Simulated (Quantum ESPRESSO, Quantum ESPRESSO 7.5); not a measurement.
## 1T-TiSe2, 1 layer: cutoff convergence

Aim: how far one choice must go before the vacuum level and the energy of 1T-TiSe2, 1 layer stand still, and what it costs.

Program: Quantum ESPRESSO 7.5. Level of theory: plane-wave DFT, PBE, GBRV ultrasoft pseudopotentials. Results are calculated unless marked as measured.

**1. Starting point**

The cell holds 3 atoms: 2 Se and 1 Ti. Its edges and angles: a = 3.540 Å, b = 3.540 Å, c = 20.405 Å, α = 90.0°, β = 90.0°, γ = 120.0°. It derives from TiSe2. Vacuum lies along c.

**2. Self-consistent run: ecutwfc 60 Ry, ecutrho 300 Ry**

The first run is the reference of the series.

The input, c0.in:

```
&control
  prefix = 'c0'
  outdir = './out'
  pseudo_dir = './pseudo'
  calculation = 'scf'
  tprnfor = .true.
/
&system
  ibrav = 0
  nat = 3
  ntyp = 2
  ecutwfc = 60
  ecutrho = 300
  occupations = 'smearing'
  smearing = 'fd'
  degauss = 0.004
  assume_isolated = 'esm'
  esm_bc = 'bc1'
/
&electrons
  conv_thr = 1e-07
  mixing_beta = 0.4
  electron_maxstep = 120
  mixing_mode = 'local-TF'
/
ATOMIC_SPECIES
  Se  78.9710  se_pbe_v1.uspp.F.UPF
  Ti  47.8670  ti_pbe_v1.4.uspp.F.UPF
CELL_PARAMETERS angstrom
  3.54000000000000 0.00000000000000 0.00000000000000
  -1.77000000000000 3.06572992939691 0.00000000000000
  0.00000000000000 0.00000000000000 20.40493759120487
ATOMIC_POSITIONS crystal
  Se  0.666666666667 0.333333333333 -0.083434158423
  Ti  0.000000000000 0.000000000000 0.000000000000
  Se  0.333333333333 0.666666666667 0.083434158423
K_POINTS automatic
  12 12 1 0 0 0
```

Started as:

```bash
> OMP_NUM_THREADS=1 mpirun -n 4 pw.x -nk 4 -in c0.in > c0.out
```

What it wrote:

```text
Program PWSCF v.7.5 starts
[citation notice left out]

     Parallel version (MPI & OpenMP), running on       4 processor cores
     Number of MPI processes:                 4
     Threads/MPI process:                     1

     MPI processes distributed on     1 nodes
[...]
Current dimensions of program PWSCF are:
     Max number of different atomic species (ntypx) = 10
     Max number of k-points (npk) =  40000
     Max angular momentum in pseudopotentials (lmaxx) =  4
     Message from routine setup:
     using ibrav=0 with symmetry is DISCOURAGED, use correct ibrav instead

     K-points division:     npool     =       4
     Subspace diagonalization in iterative solution of the eigenvalue problem:
     a serial algorithm will be used

     G-vector sticks info
     --------------------
     sticks:   dense  smooth     PW     G-vecs:    dense   smooth      PW
     Sum         925     745    211               131181    94007   14773

     Using Slab Decomposition

     bravais-lattice index     =            0
     lattice parameter (alat)  =       6.6896  a.u.
     unit-cell volume          =    1494.4075 (a.u.)^3
     number of atoms/cell      =            3
     number of atomic types    =            2
     number of electrons       =        24.00
     number of Kohn-Sham states=           16
     kinetic-energy cutoff     =      60.0000  Ry
     charge density cutoff     =     300.0000  Ry
     scf convergence threshold =      1.0E-07
     mixing beta               =       0.4000
     number of iterations used =            8  local-TF  mixing
     Exchange-correlation=  SLA  PW   PBX  PBC
                           (   1   4   3   4   0   0   0)

     Effective Screening Medium Method
     =================================
     Boundary Conditions: Vacuum-Slab-Vacuum
     total charge in unit cell        =   0.0000
     grid points for fit at edges     =        4

     celldm(1)=   6.689630  celldm(2)=   0.000000  celldm(3)=   0.000000
     celldm(4)=   0.000000  celldm(5)=   0.000000  celldm(6)=   0.000000

     crystal axes: (cart. coord. in units of alat)
               a(1) = (   1.000000   0.000000   0.000000 )
               a(2) = (  -0.500000   0.866025   0.000000 )
               a(3) = (   0.000000   0.000000   5.764107 )

     reciprocal axes: (cart. coord. in units 2 pi/alat)
               b(1) = (  1.000000  0.577350 -0.000000 )
               b(2) = (  0.000000  1.154701  0.000000 )
               b(3) = (  0.000000 -0.000000  0.173487 )

     PseudoPot. # 1 for Se read from file:
     ./pseudo/se_pbe_v1.uspp.F.UPF
     Pseudo is Ultrasoft + core correction, Zval =  6.0
     Generated by new atomic code, or converted to UPF format
     Using radial grid of  877 points,  6 beta functions with:
                l(1) =   0
                l(2) =   0
                l(3) =   1
                l(4) =   1
                l(5) =   2
                l(6) =   2
     Q(r) pseudized with  8 coefficients,  rinner =    1.300   1.300   1.300
                                                       1.300   1.300

     PseudoPot. # 2 for Ti read from file:
     ./pseudo/ti_pbe_v1.4.uspp.F.UPF
     Pseudo is Ultrasoft + core correction, Zval = 12.0
     Generated by new atomic code, or converted to UPF format
     Using radial grid of  851 points,  6 beta functions with:
                l(1) =   0
                l(2) =   0
                l(3) =   1
                l(4) =   1
                l(5) =   2
                l(6) =   2
     Q(r) pseudized with  6 coefficients,  rinner =    1.000   1.000   1.000
                                                       1.000   1.000

     atomic species   valence    mass     pseudopotential
     Se                6.00    78.97100     Se( 1.00)
     Ti               12.00    47.86700     Ti( 1.00)

     12 Sym. Ops., with inversion, found

   Cartesian axes

     site n.     atom                  positions (alat units)
         1        Se     tau(   1) = (   0.5000000   0.2886751  -0.4809234  )
         2        Ti     tau(   2) = (   0.0000000   0.0000000   0.0000000  )
         3        Se     tau(   3) = (  -0.0000000   0.5773503   0.4809234  )

     number of k points=    19  Fermi-Dirac smearing, width (Ry)=  0.0040
                       cart. coord. in units 2pi/alat
        k(    1) = (   0.0000000   0.0000000   0.0000000), wk =   0.0138889
        k(    2) = (   0.0000000   0.0962250   0.0000000), wk =   0.0833333
        k(    3) = (   0.0000000   0.1924501   0.0000000), wk =   0.0833333
        k(    4) = (   0.0000000   0.2886751   0.0000000), wk =   0.0833333
        k(    5) = (   0.0000000   0.3849002   0.0000000), wk =   0.0833333
        k(    6) = (   0.0000000   0.4811252   0.0000000), wk =   0.0833333
        k(    7) = (   0.0000000  -0.5773503   0.0000000), wk =   0.0416667
        k(    8) = (   0.0833333   0.1443376   0.0000000), wk =   0.0833333
        k(    9) = (   0.0833333   0.2405626   0.0000000), wk =   0.1666667
        k(   10) = (   0.0833333   0.3367877   0.0000000), wk =   0.1666667
[...]
k(   19) = (   0.3333333   0.5773503   0.0000000), wk =   0.0277778

     Dense  grid:   131181 G-vectors     FFT dimensions: (  40,  40, 216)

     Smooth grid:    94007 G-vectors     FFT dimensions: (  36,  36, 192)

     Estimated max dynamical RAM per process >     207.71 MB

     Estimated total dynamical RAM >     734.76 MB

     Check: negative core charge=   -0.000002

     Initial potential from superposition of free atoms

     starting charge      22.9998, renormalised to      24.0000

     negative rho (up, down):  1.572E-03 0.000E+00
     Starting wfcs are   18 randomized atomic wfcs

     total cpu time spent up to now is        1.7 secs

     per-process dynamical memory:    96.5 Mb

     Self-consistent Calculation

     iteration #  1     ecut=    60.00 Ry     beta= 0.40
     Davidson diagonalization with overlap
     ethr =  1.00E-02,  avg # of iterations =  2.0

     Threshold (ethr) on eigenvalues was too large:
     Diagonalizing with lowered threshold

     Davidson diagonalization with overlap
     ethr =  3.35E-04,  avg # of iterations =  8.3

     negative rho (up, down):  9.127E-04 0.000E+00

     total cpu time spent up to now is        8.3 secs

     total energy              =    -206.72960615 Ry
     estimated scf accuracy    <       0.43166345 Ry

     iteration #  2     ecut=    60.00 Ry     beta= 0.40
[...]
negative rho (up, down):  7.627E-04 0.000E+00

[...]
total energy              =    -206.65852217 Ry
     estimated scf accuracy    <       0.23648175 Ry

     iteration #  3     ecut=    60.00 Ry     beta= 0.40
[...]
negative rho (up, down):  7.541E-04 0.000E+00

[...]
total energy              =    -206.64795535 Ry
     estimated scf accuracy    <       0.06169625 Ry

     iteration #  4     ecut=    60.00 Ry     beta= 0.40
[...]
negative rho (up, down):  8.225E-04 0.000E+00

[...]
total energy              =    -206.67976062 Ry
     estimated scf accuracy    <       0.03597166 Ry

     iteration #  5     ecut=    60.00 Ry     beta= 0.40
[...]
negative rho (up, down):  7.573E-04 0.000E+00

[...]
total energy              =    -206.68854351 Ry
     estimated scf accuracy    <       0.00837874 Ry

     iteration #  6     ecut=    60.00 Ry     beta= 0.40
[...]
negative rho (up, down):  7.664E-04 0.000E+00

[...]
total energy              =    -206.69642642 Ry
     estimated scf accuracy    <       0.04838871 Ry

     iteration #  7     ecut=    60.00 Ry     beta= 0.40
[...]
negative rho (up, down):  7.549E-04 0.000E+00

[...]
total energy              =    -206.70219645 Ry
     estimated scf accuracy    <       0.03715983 Ry

     iteration #  8     ecut=    60.00 Ry     beta= 0.40
[...]
negative rho (up, down):  8.000E-04 0.000E+00

[...]
total energy              =    -206.68438588 Ry
     estimated scf accuracy    <       0.04683290 Ry

     iteration #  9     ecut=    60.00 Ry     beta= 0.40
[...]
negative rho (up, down):  1.034E-03 0.000E+00

[...]
total energy              =    -206.68703827 Ry
     estimated scf accuracy    <       0.00920043 Ry

     iteration # 10     ecut=    60.00 Ry     beta= 0.40
[...]
negative rho (up, down):  8.749E-03 0.000E+00

[...]
total energy              =    -206.68424463 Ry
     estimated scf accuracy    <       0.00722352 Ry

     iteration # 11     ecut=    60.00 Ry     beta= 0.40
[...]
negative rho (up, down):  4.627E-03 0.000E+00

[...]
total energy              =    -206.68743997 Ry
     estimated scf accuracy    <       0.00184317 Ry

     iteration # 12     ecut=    60.00 Ry     beta= 0.40
[...]
negative rho (up, down):  2.648E-03 0.000E+00

[...]
total energy              =    -206.68521670 Ry
     estimated scf accuracy    <       0.00456048 Ry

     iteration # 13     ecut=    60.00 Ry     beta= 0.40
[...]
negative rho (up, down):  2.624E-03 0.000E+00

[...]
total energy              =    -206.68678229 Ry
     estimated scf accuracy    <       0.00013312 Ry

     iteration # 14     ecut=    60.00 Ry     beta= 0.40
[...]
negative rho (up, down):  2.517E-03 0.000E+00

[...]
total energy              =    -206.68729121 Ry
     estimated scf accuracy    <       0.00067361 Ry

[...]
iteration # 19     ecut=    60.00 Ry     beta= 0.40
[...]
negative rho (up, down):  1.220E-03 0.000E+00

[...]
total energy              =    -206.68670505 Ry
     estimated scf accuracy    <       0.00018931 Ry

     iteration # 20     ecut=    60.00 Ry     beta= 0.40
[...]
negative rho (up, down):  1.164E-03 0.000E+00

[...]
total energy              =    -206.68668996 Ry
     estimated scf accuracy    <       0.00008146 Ry

     iteration # 21     ecut=    60.00 Ry     beta= 0.40
[...]
negative rho (up, down):  1.174E-03 0.000E+00

[...]
total energy              =    -206.68671592 Ry
     estimated scf accuracy    <       0.00000304 Ry

     iteration # 22     ecut=    60.00 Ry     beta= 0.40
[...]
negative rho (up, down):  1.178E-03 0.000E+00

[...]
total energy              =    -206.68671984 Ry
     estimated scf accuracy    <       0.00000831 Ry

     iteration # 23     ecut=    60.00 Ry     beta= 0.40
[...]
negative rho (up, down):  1.186E-03 0.000E+00

[...]
total energy              =    -206.68671492 Ry
     estimated scf accuracy    <       0.00000349 Ry

     iteration # 24     ecut=    60.00 Ry     beta= 0.40
[...]
negative rho (up, down):  1.215E-03 0.000E+00

[...]
total energy              =    -206.68670889 Ry
     estimated scf accuracy    <       0.00000133 Ry

     iteration # 25     ecut=    60.00 Ry     beta= 0.40
[...]
negative rho (up, down):  1.225E-03 0.000E+00

[...]
total energy              =    -206.68670363 Ry
     estimated scf accuracy    <       0.00000070 Ry

     iteration # 26     ecut=    60.00 Ry     beta= 0.40
[...]
negative rho (up, down):  1.240E-03 0.000E+00

[...]
End of self-consistent calculation

          k = 0.0000 0.0000 0.0000 ( 11741 PWs)   bands (ev):

   -63.0422 -39.2369 -39.2369 -39.2155 -18.6118 -17.9970  -9.6537  -6.9798
    -6.9026  -6.9026  -4.7642  -4.7575  -4.7575  -4.6884  -4.6884  -2.3063

          k = 0.0000 0.0962 0.0000 ( 11759 PWs)   bands (ev):

   -63.0418 -39.2419 -39.2380 -39.2145 -18.5441 -17.9559  -9.5639  -7.3990
    -6.8916  -6.5962  -5.5378  -5.1854  -4.7888  -4.3417  -4.3119  -2.6344

          k = 0.0000 0.1925 0.0000 ( 11728 PWs)   bands (ev):

   -63.0406 -39.2557 -39.2413 -39.2118 -18.3508 -17.8399  -9.3096  -7.8956
    -6.8806  -6.7038  -6.4458  -5.6014  -4.8912  -4.1408  -4.0420  -3.0672

          k = 0.0000 0.2887 0.0000 ( 11714 PWs)   bands (ev):

   -63.0390 -39.2744 -39.2457 -39.2080 -18.0629 -17.6712  -8.9649  -8.3943
    -7.8077  -6.9251  -6.6315  -5.8861  -5.0861  -3.9812  -3.9414  -3.0463

          k = 0.0000 0.3849 0.0000 ( 11706 PWs)   bands (ev):

   -63.0373 -39.2931 -39.2501 -39.2042 -17.7400 -17.4881  -9.1434  -8.7721
    -8.2477  -7.0427  -6.9562  -6.0156  -5.2769  -3.9334  -3.8054  -2.6819

          k = 0.0000 0.4811 0.0000 ( 11738 PWs)   bands (ev):

   -63.0361 -39.3067 -39.2534 -39.2014 -17.4760 -17.3406  -9.7608  -9.0709
    -7.9901  -7.1813  -7.1605  -6.0572  -5.4027  -3.9363  -3.6464  -2.4132

[...]
the Fermi energy is    -5.3561 ev

!    total energy              =    -206.68670457 Ry
     estimated scf accuracy    <       0.00000004 Ry
     smearing contrib. (-TS)   =      -0.00063162 Ry
     internal energy E=F+TS    =    -206.68607294 Ry

     The total energy is F=E-TS. E is the sum of the following terms:
     one-electron contribution =     478.00417285 Ry
     hartree contribution      =    -242.36276291 Ry
     xc contribution           =     -77.27197084 Ry
     ewald contribution        =    -365.05551204 Ry

     convergence has been achieved in  26 iterations

     negative rho (up, down):  1.240E-03 0.000E+00

     Forces acting on atoms (cartesian axes, Ry/au):

     atom    1 type  1   force =     0.00000000    0.00000000    0.05383005
     atom    2 type  2   force =    -0.00000000   -0.00000000    0.00000000
     atom    3 type  1   force =     0.00000000    0.00000000   -0.05383005

     Total force =     0.076127     Total SCF correction =     0.000389

[...]
=------------------------------------------------------------------------------=
   JOB DONE.
=------------------------------------------------------------------------------=
[...]
```

It took 94 s on 4 MPI ranks of Arm Neoverse V1, shared host; peak memory 0.89 GiB; 6.3 min of CPU time.

Read from the output:

```
free energy                                                    : -2812.1159 eV
energy at zero smearing                                        : -2812.1116 eV
Fermi energy                                                   : -5.356 eV
valence top, on the run's zero                                 : -4.758 eV
conduction bottom, on the run's zero                           : -5.450 eV
vacuum line at the lower end of the cell, over the Fermi level : 5.356 eV
vacuum line at the upper end of the cell, over the Fermi level : 5.356 eV
```

Electrostatic potential energy of an electron; zero at the Fermi level. Table of potential energy, planar mean by z:

```csv
z (Å),"potential energy, planar mean (eV)"
-10,5.36
-9,5.36
-8,5.36
-7,5.36
-6,5.36
-5,5.35
-4,5.31
-3,4.42
-2,-9.41
-1,-3.42
0,-13.2
1,-3.42
2,-9.41
3,4.42
4,5.31
5,5.35
6,5.36
7,5.36
8,5.36
9,5.36
10,5.36
```

The program's own clock; routines nest. Time by routine:

```csv
routine,wall time (s),calls
PWSCF,93.81,1
electrons,91.47,1
c_bands,50.28,27
cegterg,43.3,135
h_psi,35.54,761
fftw,32.73,15670
vloc_psi,31.02,761
mix_rho,17.36,27
sum_band,13.3,27
ffts,10.56,3049
newd,6.55,27
v_of_rho,3.99,27
calbec,2.85,916
add_vuspsi,2.27,761
```

By band count these two levels touch or overlap: there is no gap, and they are no band edges.

The vacuum levels are read from the outermost 0.7 Å of the cell on either side.

The run needed 26 iterations to bring the estimated error under 1e-07 Ry; the largest force on any atom, held or free, is 1.38 eV/Å.

Inside the slab this potential holds the local part of the pseudopotentials, which can be repulsive at the nuclei; only its value in the vacuum has a meaning of its own.

(Part 1 of 4 ends here.)

[Logs are printed without paths, hosts, clocks, repeated set-up lines and the standing remarks that a program may print on its own settings, such as how far it seeks lower states.]

[Hosts, paths, dates, database ids (printed as entryN), source tags and the programs' standing remarks are cut or masked in the printed files.]

[Maps of the electrostatic potential energy from the unnamed code leave out the sawtooth potential of an applied field or a dipole correction, so their vacuum need not be flat; planar profiles and work functions include it.]
